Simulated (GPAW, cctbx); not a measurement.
# Bonding in ZrP2Os as X-rays see it

Aim: compute the bonding part of the density of ZrP2Os, find which reflections carry it, and see how it biases an ordinary refinement.

The cell comes from substitution in a known structure type and wasn't matched to any measured phase. All numbers below are calculated.

## Step 1: Relax the structure

The density hangs on the geometry, so cell and atoms are relaxed first, with the symmetry held. The cutoff is set higher than for the density because stress converges slowly with plane waves.

Settings: GPAW 26.7.0, PBE, 570 eV, 5×5×2 k-points (along the axes of the calculation cell), Fermi–Dirac width 0.1 eV, BFGS to 0.03 eV/Å.

```text
cell
1.0
     3.672000000    0.000000000    0.000000000
     0.000000000    3.672000000    0.000000000
     0.000000000    0.000000000    9.146000000
Os Zr P
2 2 4
Direct
0.000000000 0.000000000 0.500000000
0.500000000 0.500000000 0.500000000
0.500000000 0.000000000 0.226700000
0.000000000 0.500000000 0.773300000
0.500000000 0.000000000 0.647500000
0.000000000 0.500000000 0.352500000
0.000000000 0.000000000 0.000000000
0.500000000 0.500000000 0.000000000
```

```console
$ OMP_NUM_THREADS=1 mpirun -n 4 gpaw python run.py > gpaw.log
```

```text
BFGS:    0      -63.054627        2.477990
BFGS:    1      -63.332307        1.784899
BFGS:    2      -63.719756        0.714456
BFGS:    3      -63.755377        0.618388
...
BFGS:   14      -64.035935        0.044068
BFGS:   15      -64.036029        0.035140
BFGS:   16      -64.036139        0.022713
cell  3.8813 3.8813 8.6939  90.00 90.00 90.00
volume 130.966 A^3, largest force 0.024 eV/A, largest stress 0.16 GPa
```

After 16 steps the volume has changed by +6.2 % and the energy by -0.982 eV; the largest stress left is 0.16 GPa. It took 3.7 min on 4 cores of Arm Neoverse V2 (shared host), peak memory 1.4 GiB.

Relaxed structure: P4/nmm (no. 129, origin choice 1), a = 3.8813 Å, b = 3.8813 Å, c = 8.6939 Å, α = 90.00°, β = 90.00°, γ = 90.00°.

```csv
atom,mult.,x,y,z
Os1,2,0,0,1/2
Zr1,2,1/2,0,0.2258
P1,2,1/2,0,0.6549
P2,2,0,0,0
```

## Step 2: The all-electron density

X-rays see the whole electron density, so the PAW density is rebuilt with its core regions. Subtracting spherical free atoms from the same code cancels the cores and leaves the deformation density Δρ, the part due to bonding.

Settings: PBE, 450 eV, 6×6×3 k-points (along the axes of the calculation cell), Fermi–Dirac width 0.1 eV; primitive cell of 8 atoms.

```console
$ OMP_NUM_THREADS=1 mpirun -n 4 gpaw python run.py > gpaw.log
```

```text
|iter:   1|       0s |  -64.263122 | +0.63 |       |
|iter:   2|       1s |  -64.302717 | -0.51 | -1.26 |
|iter:   3|       2s |  -64.052838 | -1.12 | -1.32 |
...
|iter:  14|      12s |  -63.890920c| -6.86 | -5.84c|
|iter:  15|      13s |  -63.890920c| -7.30 | -5.97c|
|iter:  16|      14s |  -63.890921c| -7.67c| -6.12c|
```

```text
grid (40, 40, 90)  electrons 292.000  moved by bonding 1.519 e
deformation density beyond 0.5 A of the nuclei: max 0.106, min -0.205 e/A^3
atom        x       y       z   Voronoi charge  moment
Os1    0.0000  0.0000  0.5000     -0.034       0.00
Os2    0.5000  0.5000  0.5000     -0.034       0.00
Zr3    0.5000  0.0000  0.2258      0.223       0.00
Zr4    0.0000  0.5000  0.7742      0.223       0.00
P 5    0.5000  0.0000  0.6549     -0.093       0.00
P 6    0.0000  0.5000  0.3451     -0.093       0.00
P 7    0.0000  0.0000  0.0000     -0.096       0.00
P 8    0.5000  0.5000  0.0000     -0.096       0.00
mean inner potential of superposed free atoms 25.152 V
total magnetic moment 0.000 muB
```

Deformation density in a plane through the shortest contact of the Os atom at the origin, in 0.01 e/Å³ (clipped at ±99); x from -1.6 to 4.0 Å, y from 2.4 down to -2.4 Å:

```text
  3   .   .   .  -2   1   0   0   1   3   4   1  -3  -3  -2  -2
  1  -8   .   .  -4   1   1   0   0   0   1   0  -2  -2  -3  -2
 -2 -10  -7   0   3   3   1   0   0   0   0   0  -1  -2  -2  -3
 -2  -2   4   9   7   3   1   1   1   1   1   1   0  -1  -1  -2
 -1   0   3   6   4  -2  -2   2   3   1  -2   0   2   1   0  -1
  0  -1  -1   8   . -10  -1   4   6  -2  -6   .   0   1   1   0
  1   0   1   7   .   .   7   7   9  -3   .   .  -5  -2   1   0
  1   2  -1  -4   .   8   5   3   4  -6 -11   .  -4   0   2   0
  1   2   0  -3  -1   2  -2   0   0  -4  -5   2   7   5   2   1
 -1   1   1   1   1   1   0  -1  -1  -1   1   7   8   3  -1   0
 -2   0   0   1   2   1   0  -1  -1  -1   0   1   7   0  -4  -1
  0  -1  -2  -2  -1  -1  -3  -3  -1   0  -1   5   .   .  -6   4
  2   0  -3  -4   1  -1  -6  -4   0   2   0   3   .   .   .   6
```

Atoms in or within 0.15 Å of the plane: Os (3.2, -2.2), Os (0.0, 0.0), P (2.4, 0.0), P (-0.8, 2.2) Å. Dots mark points within about 0.45 Å of a nucleus; large values next to them are atomic features.

P gains most (-0.09 e) and Zr loses most (+0.22 e), in averages over each element's sites, which isn't the order of electronegativity: valence and coordination count too, and Voronoi cells cut space at the midplane whatever the atoms' sizes. Such charges fall far short of formal ones, since overlapping free atoms already put density on their neighbours. Along the shortest contact from the Os atom at the map's origin, Os–P at 2.36 Å, Δρ is +0.10 e/Å³ at the midpoint: a bond charge, the mark of covalency. At the midpoints of other shortest contacts it is +0.03 (Os–Os, 2.74 Å), +0.06 (Zr–P, 2.76 Å) and +0.02 (Os–Zr, 3.07 Å) e/Å³. Point values carry grid noise of about 0.01 e/Å³. The run needed 16 iterations, 20 s.

## Step 3: Structure factors

The Fourier components of Δρ, added to those of the free atoms, give the static X-ray structure factors; the Mott–Bethe relation turns them into the Fourier components V of the potential that fast electrons feel.

```text
static structure factors of the conventional cell: F in electrons, V (Mott-Bethe) in volts
   h  k  l      d  |F| table  |F| free   |F| DFT   change   |V| free  |V| DFT  change %
   0  0  1  8.6939   124.763   124.753   124.885    0.132     5.320    4.969     -6.6
   0  0  2  4.3469    89.766    89.660    90.057    0.396     3.303    3.041     -7.9
   1  0  1  3.5441    47.919    47.947    47.888   -0.059     2.782    2.807      0.9
   0  0  3  2.8980   117.936   117.808   117.671   -0.137     2.984    3.024      1.3
   1  0  2  2.8952    39.999    40.041    40.212    0.171     3.465    3.414     -1.5
   1  1  0  2.7445    66.809    66.781    67.086    0.305     1.376    1.295     -5.8
   1  1  1  2.6172   106.514   106.378   106.240   -0.139     2.603    2.636      1.3
   1  0  3  2.3221    59.486    59.436    59.196   -0.240     3.583    3.628      1.3
   1  1  2  2.3207   211.993   211.881   211.647   -0.235    10.830   10.875      0.4
   0  0  4  2.1735   178.519   178.336   177.435   -0.901     7.839    7.988      1.9
   1  1  3  1.9927    94.861    94.710    94.619   -0.091     2.964    2.977      0.4
   2  0  0  1.9406   214.531   214.341   214.064   -0.277    10.236   10.272      0.4
   1  0  4  1.8964    45.107    45.096    44.721   -0.376     2.654    2.701      1.8
   2  0  1  1.8940   102.489   102.289   102.107   -0.183     3.073    3.096      0.7
```

The largest X-ray change is -0.90 e on 004, 0.5 % of |F|. For electrons V goes as (Z − F)/g², so a change of F counts against Z − F, which is small at low angle and wherever the atoms' terms cancel: |V| of 002 moves by -7.9 % (3.30 to 3.04 V) against +0.4 % in |F|. The last three rows still change by up to 0.38 e; the table stops while the angles are still low. The tabulated Hartree–Fock atoms differ from the free DFT atoms by up to 0.20 e, so the choice of reference atom matters too.

## Step 4: The functional ladder

The same geometry is run with other functionals, to see whether the bonding signal is larger than the spread between approximations. Free atoms are LDA for LDA and PBE otherwise; meta-GGAs and hybrids keep PBE cores. Any other changed setting is in the row's label.

| run | ΔF 004 (e) | ΔF 002 (e) | ΔF 110 (e) | q(P) (e) | moved (e) | time |
| --- | --- | --- | --- | --- | --- | --- |
| PBE | -0.901 | +0.396 | +0.305 | -0.095 | 1.519 | 20 s |
| LDA | -0.887 | +0.403 | +0.305 | -0.088 | 1.479 | 19 s |
| SCAN | -0.964 | +0.532 | +0.411 | -0.093 | 1.739 | 40 s |

At the base's settings ΔF(004) spans -0.964 to -0.887 e, a spread of 9 % of the PBE value; over the three listed reflections the spread is at most 35 %, so the sign holds and the size hangs on the functional. Times are from shared hosts.

## Step 5: Refining ordinary atoms against data with bonding

Routine crystallography fits spherical atoms. To see the bias, intensities are simulated from tabulated atoms plus the DFT change ΔF, so that bonding alone can misfit (5926 reflections of the full sphere, merged to the counts below, to 0.45 Å, 1.5 % proportional noise plus counting noise, assumed isotropic U as listed, Δρ smeared by the mean U) and refined with cctbx over different ranges.

| range | data | R1 | GooF | U Os1 (true 0.0055) | U Zr1 (true 0.0071) | U P1 (true 0.0099) | U P2 (true 0.0099) | largest shift (Å) | Δρ max, min (e/Å³) |
| --- | --- | --- | --- | --- | --- | --- | --- | --- | --- |
| all data | 499 | 0.0038 | 0.96 | 0.0055 | 0.0071 | 0.0099 | 0.0099 | 0.0003 | 0.40, -0.43 |
| low resolution, d > 0.84 | 97 | 0.0031 | 0.98 | 0.0055 | 0.0071 | 0.0099 | 0.0098 | 0.0003 | 0.20, -0.22 |
| high order, d < 0.75 | 373 | 0.0043 | 0.97 | 0.0055 | 0.0071 | 0.0099 | 0.0099 | 0.0004 | 0.49, -0.52 |
| occupancies free, d > 0.7 | 151 | 0.0031 | 0.96 | 0.0055 | 0.0071 | 0.0096 | 0.0103 | 0.0001 | 0.36, -0.21 |

With all data GooF is 0.96, so at this noise the bonding hardly shows; the top residual peak, near noise level, lies 1.45 Å from Zr and 2.01 Å from P. No U is off by more than 3 s.u. at low resolution. With Os1 held at 1 and the scale free, the other occupancies refine to Zr1 0.999(0.001), P1 0.992(0.004) and P2 1.005(0.005), within three s.u. of full.

## Step 6: Answer

Bonding moves 1.52 e in the primitive cell of ZrP2Os and changes the structure factors of the conventional cell in the table above by at most 0.90 e (004, 0.5 %), and among reflections above 2 % of the strongest by up to 0.8 % (104). The shortest bond, Os–P, has Δρ = +0.10 e/Å³ at its midpoint, a covalent bond charge. At the base's settings ΔF(004) spans -0.964 to -0.887 e, a spread of 9 % of the PBE value; over the three listed reflections the spread is at most 35 %, so the sign holds and the size hangs on the functional. With all data GooF is 0.96, so at this noise the bonding hardly shows. Limits: static density, frozen cores, no spin–orbit coupling.

[Outputs are excerpts: Python notices, other lines and further rows are left out; steps that failed or that the build refused (PBEsol, TPSS) are not shown.]

[Logs are printed without paths, hosts, clocks, repeated set-up lines and the standing remarks that a program may print on its own settings, such as how far it seeks lower states.]
